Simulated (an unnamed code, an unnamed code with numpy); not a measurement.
# LuAs (invented, zincblende type): Seebeck coefficient, 300 K against p-type doping, fitted and tested on a withheld row

System: LuAs (invented, zincblende type), 1 Lu and 1 As in the cell, space group F-43m. Cell as run: a = 4.380, b = 4.380, c = 4.380 Å, angles 60.0, 60.0, 60.0°, 2 atoms. From the study “Carriers in LuAs (invented, zincblende type)”.

Method: DFT LDA, scalar-relativistic, plane waves, PAW (unnamed code). Settings shared by all rows: cutoff 420 eV. Semilocal functionals usually give gaps that are too small, and light masses that are too light along with them. Spin–orbit coupling is left out, which can shift and split bands of the heavier elements. The structure was built on a prototype and is not known to exist; its stability against other structures was not tested.

Boltzmann transport in rigid bands with a constant relaxation time, without phonon drag. Mean of the diagonal.

Computed values, one withheld:

```
p-type doping (cm⁻³)  Seebeck coefficient, 300 K (μV/K)
            1.000e17                              929.3
            1.000e18                              730.9
            3.000e18                              636.3
            1.000e19                              532.7
            3.000e19                                  ?
            1.000e20                              336.7
            3.000e20                              247.3
            1.000e21                              159.4
```

Fit the rows given and predict the Seebeck coefficient, 300 K at p-type doping = 3.000e19 cm⁻³.

**Law.** For a non-degenerate semiconductor the Seebeck coefficient moves by (k/e) ln 10 = 198 μV/K for each decade of carriers, a straight line in log10 n. Only rows with |S| over 200 μV/K (a picked bound, near the onset of degeneracy) and past any maximum of |S| are used. In symbols, S = c0 + c1 log10 n, with Seebeck coefficient, 300 K in μV/K.

**Fit.** Least squares on 6 rows: the means are 18.8257 for log10 n and 568.867 for the value; the sums about the means are Sxx = 8.27271 and Sxy = -1625.29. So c1 = Sxy/Sxx = -196.464 and c0 = 568.867 − c1 × 18.8257 = 4267.43.

```
p-type doping (cm⁻³)  log10 n  computed     fit  computed − fit
            1.000e17       17     929.3  927.54            1.76
            1.000e18       18     730.9  731.08           -0.18
            3.000e18   18.477     636.3  637.36           -1.06
            1.000e19       19     532.7  534.61           -1.91
            1.000e20       20     336.7  338.15           -1.45
            3.000e20   20.477     247.3  244.44            2.86
```

The slope is -196 μV/K a decade, 99 % of the non-degenerate 198.

**Prediction.** At p-type doping = 3.000e19 cm⁻³, log10 n = 19.477, so the law predicts 440.90 μV/K. The computed value is 438.6 μV/K, 2.30 below the prediction (0.5 % of it). The row lies between fitted rows, so this is an interpolation. The miss is 1.3 times the rms residual of the fit, 1.74.

Wall times in the study that this comes from, which may hold more runs than are used here (unnamed code, LDA, LuAs, 2 atoms, cutoff 420 eV), all on 1 × NVIDIA GB200 (shared by up to 2 runs) with 16 threads of Arm Neoverse V2, shared host:

| run | k-mesh | dense mesh | runs | wall time |
| --- | --- | --- | --- | --- |
| SCF | 4×4×4 | – | 1 | 2 s |
| cell relaxation | 6×6×6 | – | 1 | 4.4 s |
| cell relaxation | 8×8×8 | – | 2 | 2.6 to 3.6 s each |
| SCF, dense-mesh levels and bands, from a saved state | 8×8×8 | 14×14×14 | 1 | 3 s |
| SCF and states at listed k-points, from a saved state | 8×8×8 | – | 1 | 1.9 s |

Each time is that of one step. Some steps read the files of earlier runs, which need not all be listed here.

[Launcher and loader lines and one remark on files are left out of these logs.]

[Logs are printed without paths, hosts, clocks, repeated set-up lines and the standing remarks that a program may print on its own settings, such as how far it seeks lower states.]

[Hosts, paths, dates, database ids (printed as entryN), source tags and the programs' standing remarks are cut or masked in the printed files.]
